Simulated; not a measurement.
# K on Nb(110): change of the work function, part 3 of 5

How does K on the top site change the work function of Nb(110) as the layer fills?

Plane-wave DFT, PBE-D3(BJ), built-in PAW (the session's first sound run).

So far, work function, upper face (eV): step 2 (the clean slab) 4.47; step 3 (37 atoms, coverage 0.111 ML, cell 3x3) 2.27.

## (4) Adsorbate added, k-mesh 6×6×1, coverage 0.25 ML

System of this step: KNb16 (K/Nb(110)). The cell holds 17 atoms: 16 Nb and 1 K. Its edges and angles: a = 5.716 Å, b = 5.716 Å, c = 28.704 Å, α = 90.0°, β = 90.0°, γ = 70.5°. Vacuum lies along c.

Another coverage, to see how the dipoles act on each other as their distance changes.

input.yaml reads:

```yaml
crystal:
  lattice:
    - [4.6669047558, -3.3, 0.0]
    - [4.6669047558, 3.3, 0.0]
    - [0.0, 0.0, 28.704085496]
  atoms:
    - { symbol: Nb, position: [0.0, 0.0, 0.3135442166] }
    - { symbol: Nb, position: [0.25, 0.25, 0.3948376053] }
    - { symbol: Nb, position: [0.0, 0.0, 0.4753153404] }
    - { symbol: Nb, position: [0.25, 0.25, 0.5522066013] }
    - { symbol: Nb, position: [0.0, 0.5, 0.3135442166] }
    - { symbol: Nb, position: [0.25, 0.75, 0.3948376053] }
    - { symbol: Nb, position: [0.0, 0.5, 0.4753153404] }
    - { symbol: Nb, position: [0.25, 0.75, 0.5522066013] }
    - { symbol: Nb, position: [0.5, 0.0, 0.3135442166] }
    - { symbol: Nb, position: [0.75, 0.25, 0.3948376053] }
    - { symbol: Nb, position: [0.5, 0.0, 0.4753153404] }
    - { symbol: Nb, position: [0.75, 0.25, 0.5522066013] }
    - { symbol: Nb, position: [0.5, 0.5, 0.3135442166] }
    - { symbol: Nb, position: [0.75, 0.75, 0.3948376053] }
    - { symbol: Nb, position: [0.5, 0.5, 0.4753153404] }
    - { symbol: Nb, position: [0.75, 0.75, 0.5522066013] }
    - { symbol: K, position: [0.25, 0.25, 0.6864557834] }
kpoints:
  mp_grid: { grid: [6, 6, 1] }
hamiltonian:
  xc: pbe
  dispersion: d3bj
scf:
  occupations: { method: fermi_dirac, width: 0.1 }
  convergence: { dr2_threshold: 1.0e-08 }
efield:
  axis: 3
  dipole_correction: true
  ramp_position: 0.97
  ramp_width: 0.06
relax:
  f_tol: 0.02
  max_steps: 60
  constraints: [{ sites: [0, 1, 4, 5, 8, 9, 12, 13] }]
output:
  bader: true
  dos: { projected: true, e_range: [-8, 4] }
  write_potential: true
  write_density: true
  volumetric_format: npy
  elf: true
```

Run with:

```bash
$ dft run input.yaml --threads 4 --pin off --max-ram 12288MiB --backend cpu --events-out ev --progress --plain --runs-dir out
```

Numbers of over 12 decimals in the logs are rounded to 6 here.

The log of the run:

```text
[...]
Crystal: 17 atoms, lattice volume = 884.131 Å³
Basis set: ecut = 420 eV, 17303 PW (Γ), exchange–correlation on 80×80×384 points (8 copies of the dense FFT grid, shifted against one another)
Bands: 131, of which v1, the nominal top of the filled ones, is band 109 counted from 1 (108 counted from 0)
Symmetry: 4 space group operations
[...]
k-points: 13 of 36
[...]
SCF iter   1: F=—  HF=-74376.932612 eV  |F-HF|=—  |Δ(HF+E_count)|=         —  Δρ=8.99e-3  dr2=2.06e1  ethr=1.77e-3  p=0.701 e·Å  D=1.44e-1 V/Å  ΔV_dip=-4.12 eV  dr2_dipole=1.74e1  V_vac-E_F(+/−)=0.87/4.99 eV  ⟨swp⟩=13.3  Hψ=8687  notcnv=0  defer=1
[...]
SCF iter  13: F=-74376.269763 eV  HF=-74376.269763 eV  |F-HF|=1.88e-9  |Δ(HF+E_count)|=   3.43e-9  Δρ=3.17e-7  dr2=1.80e-9  ethr=4.61e-12  p=0.421 e·Å  D=8.62e-2 V/Å  ΔV_dip=-2.47 eV  dr2_dipole=3.63e-10  V_vac-E_F(+/−)=2.05/4.53 eV  ⟨swp⟩=14.2  Hψ=11756  notcnv=0
SCF 1 converged in 13 iterations: F = -74376.269763 eV  dr2 = 1.80e-9
[...]
relax step   1: F+E_penalty+E_count = -74376.26976342 eV  Δ(F+E_penalty+E_count) = +0.000e0 eV  max|allowed force component| = 6.047e-1 eV/Å  Δτ_max = 0.0000 Å  (13 SCF iters, accepted)
[...]
SCF iter  11: F=-74376.318347 eV  HF=-74376.318347 eV  |F-HF|=2.27e-9  |Δ(HF+E_count)|=   5.82e-9  Δρ=3.02e-7  dr2=3.70e-9  ethr=4.61e-12  p=0.444 e·Å  D=9.09e-2 V/Å  ΔV_dip=-2.61 eV  dr2_dipole=4.32e-10  V_vac-E_F(+/−)=1.92/4.53 eV  ⟨swp⟩=12.0  Hψ=12073  notcnv=0
SCF 2 converged in 11 iterations: F = -74376.318347 eV  dr2 = 3.70e-9
relax step   2: F+E_penalty+E_count = -74376.31834722 eV  Δ(F+E_penalty+E_count) = -4.858e-2 eV  max|allowed force component| = 6.303e-1 eV/Å  Δτ_max = 0.1610 Å  (11 SCF iters, accepted)
SCF iter   1: F=—  HF=-74376.496709 eV  |F-HF|=—  |Δ(HF+E_count)|=         —  Δρ=2.49e-3  dr2=2.30e-1  ethr=1.73e-3  p=0.444 e·Å  D=9.09e-2 V/Å  ΔV_dip=-2.61 eV  dr2_dipole=6.52e-4  V_vac-E_F(+/−)=1.93/4.54 eV  ⟨swp⟩=4.3  Hψ=3241  notcnv=0
[...]
SCF iter  10: F=-74376.485906 eV  HF=-74376.485906 eV  |F-HF|=2.65e-9  |Δ(HF+E_count)|=   7.14e-9  Δρ=4.08e-7  dr2=5.65e-9  ethr=4.61e-12  p=0.467 e·Å  D=9.57e-2 V/Å  ΔV_dip=-2.75 eV  dr2_dipole=1.54e-9  V_vac-E_F(+/−)=1.78/4.53 eV  ⟨swp⟩=11.8  Hψ=12139  notcnv=0
SCF 3 converged in 10 iterations: F = -74376.485906 eV  dr2 = 5.65e-9
relax step   3: F+E_penalty+E_count = -74376.48590574 eV  Δ(F+E_penalty+E_count) = -1.676e-1 eV  max|allowed force component| = 4.824e-1 eV/Å  Δτ_max = 0.1983 Å  (10 SCF iters, accepted)
[...]
relax step   4: F+E_penalty+E_count = -74376.56398768 eV  Δ(F+E_penalty+E_count) = -7.808e-2 eV  max|allowed force component| = 2.581e-1 eV/Å  Δτ_max = 0.1951 Å  (10 SCF iters, accepted)
[...]
relax step   5: F+E_penalty+E_count = -74376.59360450 eV  Δ(F+E_penalty+E_count) = -2.962e-2 eV  max|allowed force component| = 1.259e-1 eV/Å  Δτ_max = 0.1912 Å  (8 SCF iters, accepted)
[...]
relax step   6: F+E_penalty+E_count = -74376.59568784 eV  Δ(F+E_penalty+E_count) = -2.083e-3 eV  max|allowed force component| = 4.057e-2 eV/Å  Δτ_max = 0.0300 Å  (8 SCF iters, accepted)
SCF iter   1: F=—  HF=-74376.595726 eV  |F-HF|=—  |Δ(HF+E_count)|=         —  Δρ=1.21e-4  dr2=4.19e-4  ethr=2.57e-6  p=0.508 e·Å  D=1.04e-1 V/Å  ΔV_dip=-2.98 eV  dr2_dipole=2.89e-5  V_vac-E_F(+/−)=1.55/4.53 eV  ⟨swp⟩=2.0  Hψ=2426  notcnv=0
[...]
SCF iter   6: F=-74376.595806 eV  HF=-74376.595806 eV  |F-HF|=7.01e-9  |Δ(HF+E_count)|=   3.06e-9  Δρ=5.54e-7  dr2=9.77e-9  ethr=4.61e-12  p=0.508 e·Å  D=1.04e-1 V/Å  ΔV_dip=-2.98 eV  dr2_dipole=5.47e-11  V_vac-E_F(+/−)=1.55/4.53 eV  ⟨swp⟩=9.2  Hψ=12711  notcnv=0
SCF 7 converged in 6 iterations: F = -74376.595806 eV  dr2 = 9.77e-9
relax step   7: F+E_penalty+E_count = -74376.59580589 eV  Δ(F+E_penalty+E_count) = -1.181e-4 eV  max|allowed force component| = 2.234e-3 eV/Å  Δτ_max = 0.0042 Å  (6 SCF iters, accepted)
[...]
WARN: The output density's exchange-correlation potential varies sharply where the density is thin. Do not read a vacuum level from v_tot or v_xc, or from such a field of the output density. On a cell that repeats whose density bears no net charge and no dipole along the vacuum's axis use v_es (v_loc + v_h of the components); under efield.dipole_correction with no amplitude use v_es + v_field, which holds any externa [...]
SCF converged after 6 iterations
Free energy (F): -74376.595806 eV
[...]
Internal energy: -74375.890943 eV  (E = F + TS)
E sigma→0 (E₀):  -74376.243374 eV
Entropy (-TS):   -0.704863 eV (-41.463 meV/atom)
Fermi energy:    4.264300 eV
Dipole field:    D = 0.103952 V/Å  (p = 0.507910 e·Å, saw-weighted, corrected)
Work function:   Φ+ = 1.5500 eV   Φ− = 4.5339 eV
[...]
--- Forces (eV/Å), atoms counted from 1 ---
  atom   1  Nb    -0.01340538     0.00000000     0.50599532
  atom   2  Nb     0.00000000    -0.00000000    -0.55294079
  atom   3  Nb     0.00065895     0.00000000     0.00070806
  atom   4  Nb     0.00000000     0.00000000     0.00086223
  atom   5  Nb     0.00000000    -0.02280286     0.49987934
  atom   6  Nb     0.00000000    -0.00000000    -0.50720170
  atom   7  Nb     0.00000000    -0.00003460     0.00009461
  atom   8  Nb    -0.00000000    -0.00000000    -0.00023677
  atom   9  Nb     0.00000000     0.02280286     0.49987934
  atom  10  Nb     0.00000000    -0.00000000    -0.50720170
  atom  11  Nb     0.00000000     0.00003460     0.00009461
  atom  12  Nb    -0.00000000     0.00000000    -0.00023677
  atom  13  Nb     0.01340538     0.00000000     0.50599532
  atom  14  Nb     0.00000000    -0.00000000    -0.44389713
  atom  15  Nb    -0.00065895    -0.00000000     0.00070806
  atom  16  Nb     0.00000000    -0.00000000    -0.00223425
  atom  17  K      0.00000000    -0.00000000    -0.00026201
  max |Σ_I F_I| component: 5.78e-6 eV/Å
--- Band table (eV; the first three rows and the last of 13) ---
  k-point 0: bands = [... 105 lower, 4.3959, 4.4018, 4.4522, 4.5696, 4.7861, 4.9033, 5.7122, 5.7272, ... 18 higher]
  k-point 1: bands = [... 105 lower, 4.2676, 4.3413, 4.3601, 4.6175, 4.7505, 4.9273, 5.1583, 5.2821, ... 18 higher]
  k-point 2: bands = [... 105 lower, 3.9312, 4.0334, 4.0765, 4.2091, 4.4552, 4.5633, 4.5944, 4.5994, ... 18 higher]
  k-point 12: bands = [... 105 lower, 4.1748, 4.2469, 4.2919, 4.3111, 4.3545, 4.4278, 4.4285, 4.4429, ... 18 higher]
--- Relaxed structure (7 steps of the walk, 7 accepted, 0 SCFs on fresh bases) ---
  F+E_penalty+E_count = -74376.59580589 eV   max|allowed force component| = 2.234e-3 eV/Å
  atoms:
    - { symbol: Nb, position: [0.0, 0.0, 0.3135442166] }
    - { symbol: Nb, position: [0.250000, 0.250000, 0.394838] }
    - { symbol: Nb, position: [-0.000623929, -0.000623929, 0.475142] }
    - { symbol: Nb, position: [0.250000, 0.250000, 0.549671] }
    - { symbol: Nb, position: [2.7755575615628914e-17, 0.500000, 0.3135442166] }
    - { symbol: Nb, position: [0.25, 0.750000, 0.394838] }
    - { symbol: Nb, position: [-0.00153652, 0.501537, 0.474709] }
    - { symbol: Nb, position: [0.25, 0.750000, 0.553898] }
    - { symbol: Nb, position: [0.500000, 2.7755575615628914e-17, 0.3135442166] }
    - { symbol: Nb, position: [0.750000, 0.25, 0.394838] }
    - { symbol: Nb, position: [0.501537, -0.00153652, 0.474709] }
    - { symbol: Nb, position: [0.750000, 0.25, 0.553898] }
    - { symbol: Nb, position: [0.500000, 0.500000, 0.3135442166] }
    - { symbol: Nb, position: [0.750000, 0.750000, 0.394838] }
    - { symbol: Nb, position: [0.500624, 0.500624, 0.475142] }
    - { symbol: Nb, position: [0.750000, 0.750000, 0.554876] }
    - { symbol: K, position: [0.250000, 0.250000, 0.661058] }
--- Bader charges: 17 sites ---
  site symbol  charge [e]  shift [e]
     0     Nb     -0.0871     0.0000
     1     Nb      0.0807     0.0000
     2     Nb      0.0855     0.0000
     3     Nb     -0.2694     0.0000
     4     Nb     -0.0865     0.0000
     5     Nb      0.0866     0.0000
     6     Nb      0.0731     0.0000
     7     Nb     -0.2338     0.0000
     8     Nb     -0.0865     0.0000
     9     Nb      0.0866     0.0000
    10     Nb      0.0731     0.0000
    11     Nb     -0.2339     0.0000
    12     Nb     -0.0871     0.0000
    13     Nb      0.0920     0.0000
    14     Nb      0.0855     0.0000
    15     Nb     -0.2023     0.0000
    16      K      0.6234     0.0000
  estimated error of the sums over rays = 9.5e-4 e
```

Wall time 5.1 min (4 threads of Arm Neoverse V2, shared host); peak memory 3.2 GiB.

The steps of the relaxation:

```
step  energy less that of the first step (eV)  largest force component (eV/Å)
   1                                   0.0000                          0.6047
   2                                  -0.0486                          0.6303
   3                                  -0.2161                          0.4824
   4                                  -0.2942                          0.2581
   5                                  -0.3238                          0.1259
   6                                  -0.3259                          0.0406
   7                                  -0.3260                          0.0022
```

The run keeps the 4 symmetry operations that it works with, so distortions that break them were not tested.

The atoms that moved most (Å):

```
atom     dx      dy      dz  length
 K17  0.000   0.000  -0.729   0.729
Nb16  0.000   0.000   0.077   0.077
 Nb4  0.000   0.000  -0.073   0.073
Nb12  0.000   0.000   0.049   0.049
 Nb8  0.000   0.000   0.049   0.049
 Nb7  0.000   0.010  -0.017   0.020
Nb11  0.000  -0.010  -0.017   0.020
Nb15  0.006   0.000  -0.005   0.008
```

The relaxed structure:

```xyz
17
Lattice="4.6669 -3.3000 0.0000 4.6669 3.3000 0.0000 0.0000 0.0000 28.7041" Properties=species:S:1:pos:R:3
Nb    0.0000    0.0000    9.0000
Nb    2.3335    0.0000   11.3335
Nb   -0.0058    0.0000   13.6385
Nb    2.3335    0.0000   15.7778
Nb    2.3335    1.6500    9.0000
Nb    4.6669    1.6500   11.3335
Nb    2.3335    1.6601   13.6261
Nb    4.6669    1.6500   15.8991
Nb    2.3335   -1.6500    9.0000
Nb    4.6669   -1.6500   11.3335
Nb    2.3335   -1.6601   13.6261
Nb    4.6669   -1.6500   15.8991
Nb    4.6669    0.0000    9.0000
Nb    7.0004    0.0000   11.3335
Nb    4.6727    0.0000   13.6385
Nb    7.0004    0.0000   15.9272
K     2.3335    0.0000   18.9751
```

This step gave:

* energy at zero smearing: -74376.2434 eV
* work function, upper face: 1.550 eV
* work function, lower face: 4.534 eV
* dipole along the normal: 0.5079 e·Å
* step between the vacuum levels: -2.984 eV

The density of states has structure finer than the step of the table below, so its rows give means over 0.25 eV, whole bins alone (the curve runs from -8 to 1.5 eV). Peaks (eV: height): -1.620: 42.2, -1.410: 34.3, -1.350: 34.5, -1.290: 38.5, -1.230: 37.3, -0.810: 31.2, -0.600: 31.0.

Table of density of states by energy, zero at the Fermi level; means over each step:

```
energy (eV)  density of states (states/eV a cell)
      -5.75                                     0
      -5.50                                 0.524
      -5.25                                 0.922
      -5.00                                  1.01
      -4.75                                  1.07
      -4.50                                  1.84
      -4.25                                  2.64
      -4.00                                  3.05
      -3.75                                  3.10
      -3.50                                  12.8
      -3.25                                  17.3
      -3.00                                  15.6
      -2.75                                  23.6
      -2.50                                  23.3
      -2.25                                  17.6
      -2.00                                  13.5
      -1.75                                  13.5
      -1.50                                  32.3
      -1.25                                  30.3
      -1.00                                  23.1
      -0.75                                  22.1
      -0.50                                  27.5
      -0.25                                  24.7
       0.00                                  22.7
       0.25                                  17.6
       0.50                                  14.1
       0.75                                  14.0
       1.00                                  16.5
       1.25                                  14.7
```

Projected DOS per atom over height of the atomic layer and energy from the Fermi level. Layers: Nb4 Nb4 Nb4 Nb4 K from below.

Values in states/eV, 22 rows by 5 columns, each cell a mean:
```
1.06 0.57 0.51 1.03 0.55
0.93 0.58 0.57 1.09 0.68
1.16 0.56 0.61 1.10 0.61
1.52 1.18 1.17 1.59 0.42
2.23 1.39 1.31 1.44 0.18
1.62 1.05 0.99 1.80 0.37
1.93 1.88 1.64 2.00 0.51
0.82 1.18 1.41 1.20 0.04
1.12 1.03 0.91 1.08 0.01
1.40 1.46 1.48 1.43 0.02
0.72 1.22 1.36 0.86 0.03
0.52 0.97 1.10 0.64 0.03
0.17 0.19 0.20 0.19 0.02
0.13 0.16 0.16 0.14 0.01
0.04 0.09 0.10 0.05 0.00
0.03 0.08 0.08 0.04 0.00
0.01 0.02 0.02 0.01 0.00
0.00 0.00 0.00 0.00 0.00
0.00 0.00 0.00 0.00 0.00
0.00 0.00 0.00 0.00 0.00
0.00 0.00 0.00 0.00 0.00
0.00 0.00 0.00 0.00 0.00
```
Columns: height of the atomic layer (Å) from 9 to 19.0 (not evenly spaced); rows upwards: energy from the Fermi level (eV) from -7.96 to 1.45.

Electrostatic potential energy in the ca plane at fractional y = 0.250, with atoms of Nb and K within 0.2 Å of it. With pseudopotentials it is smooth inside the atoms' cores, unlike the true potential.

Ten even steps from '0' (-68 eV) to '9' (7 eV), each cell a mean:
```
99998889999999999888999999999999999999999999
99986457999999997546899999999999999999999999
99862014899999984002689999999999999999999999
99850003799999973000589999999999999999999999
99862014899999984102689999999999999999999999
99986457999999997546899999999999999999999999
99998889999999999888999999999999999999999999
99999999999999999999999999999999999999999999
99997778999999998778999998888999999999999999
99974236899999984225899986457899999999999999
99851003799999961002699974235899999999999999
99851003799999961002699974235899999999999999
99974136899999985225899986457899999999999999
99998778999999998778999998888999999999999999
99999999999999999999999999999999999999999999
```
Columns run along c (16.0 Å, from fractional 0.33 to 0.89 of the cell; values clipped at the 3rd and 97th percentile), rows up along a (5.7 Å). Atoms in or near the plane, at fractional coordinates: Nb at (0.39, 0.25), Nb at (0.55, 0.25), Nb at (0.39, 0.75), Nb at (0.55, 0.75), K at (0.66, 0.25).

Valence density in the ca plane at fractional y = 0.250, with atoms of Nb and K within 0.2 Å of it. It is the smooth field of the valence electrons, not physical close to the nuclei.

Values in e/Å³, 8 rows by 16 columns, each cell a mean:
```
0.2 0.6 0.7 0.2 0.3 0.3 0.9 0.3 0.0 0.0 0.0 0.0 0.0 0.0 0.0 0.0
0.2 2.7 3.3 0.3 0.2 0.6 4.2 1.5 0.0 0.0 0.0 0.0 0.0 0.0 0.0 0.0
0.2 2.2 2.7 0.3 0.2 0.5 3.5 1.1 0.0 0.0 0.0 0.0 0.0 0.0 0.0 0.0
0.2 0.3 0.4 0.2 0.3 0.3 0.5 0.2 0.0 0.0 0.0 0.0 0.0 0.0 0.0 0.0
0.2 0.6 0.7 0.2 0.3 0.3 0.9 0.2 0.1 0.5 0.2 0.0 0.0 0.0 0.0 0.0
0.2 2.8 3.3 0.3 0.2 0.9 4.5 1.0 0.3 3.1 1.4 0.0 0.0 0.0 0.0 0.0
0.2 2.2 2.7 0.3 0.2 0.7 3.6 0.8 0.2 2.5 1.1 0.0 0.0 0.0 0.0 0.0
0.2 0.4 0.4 0.2 0.3 0.3 0.5 0.2 0.1 0.2 0.1 0.0 0.0 0.0 0.0 0.0
```
Columns run along c (16.0 Å, from fractional 0.33 to 0.89 of the cell), rows up along a (5.7 Å). Atoms in or near the plane, at fractional coordinates: Nb at (0.39, 0.25), Nb at (0.55, 0.25), Nb at (0.39, 0.75), Nb at (0.55, 0.75), K at (0.66, 0.25).

ELF in the ca plane at fractional y = 0.250, with atoms of Nb and K within 0.2 Å of it. It is the smooth field of the valence electrons, not physical close to the nuclei.

Ten even steps from '0' (0.00) to '9' (0.87), each cell a mean:
```
34432223454323443332234310000000000000000000
34325763244334423675212221000000000000000000
44258786334335436878511122111111000000000000
54267367334445438637721122211111000000000000
44258786334335436878511122111111000000000000
34325763244334433675212221000000000000000000
34432323454323443332234310000000000000000000
34542234553223553323344101221000001100000000
34323442344334433443232026886300001100000000
44237885234334436886311169999620001110000000
44268477334445348558510289889830001110000000
44268477334445348558510289889830001110000000
44237885234334436886311169999620001110000000
34323432344334433443232026886300001100000000
34542234553223553323344101221000001000000000
```
Columns run along c (16.0 Å, from fractional 0.33 to 0.89 of the cell), rows up along a (5.7 Å). Atoms in or near the plane, at fractional coordinates: Nb at (0.39, 0.25), Nb at (0.55, 0.25), Nb at (0.39, 0.75), Nb at (0.55, 0.75), K at (0.66, 0.25).

The relaxation took 7 steps and lowered the energy by 0.33 eV; the largest force on the free atoms ends at 0.0022 eV/Å.

By hand: a sheet of dipoles makes a step −p/(ε₀A) in the electron's potential. With e/ε₀ = 180.95 V·Å, p = 0.5079 e·Å and A = 30.80 Å², that is −180.95 × (0.5079) / 30.80 = -2.984 eV, and the two vacuum levels of the run differ by -2.984 eV.

The covered face has 1.55 eV, -2.92 eV against the clean one; the bare back face has moved by -0.00 eV, a measure of how thin the slab is.

(Continued in part 4 of 5.)

[Logs are printed without paths, hosts, clocks, repeated set-up lines and the standing remarks that a program may print on its own settings, such as how far it seeks lower states.]

[Hosts, paths, dates, database ids (printed as entryN), source tags and the programs' standing remarks are cut or masked in the printed files.]

[Maps of the electrostatic potential energy from the program leave out the sawtooth potential of an applied field or a dipole correction, so their vacuum need not be flat; planar profiles and work functions include it.]

[The density of states shown here was stored with 400 of the rows of the run's finer table, so its peaks can read low, often by over a quarter, or be missed, and its means over a window can be off by a tenth or more.]
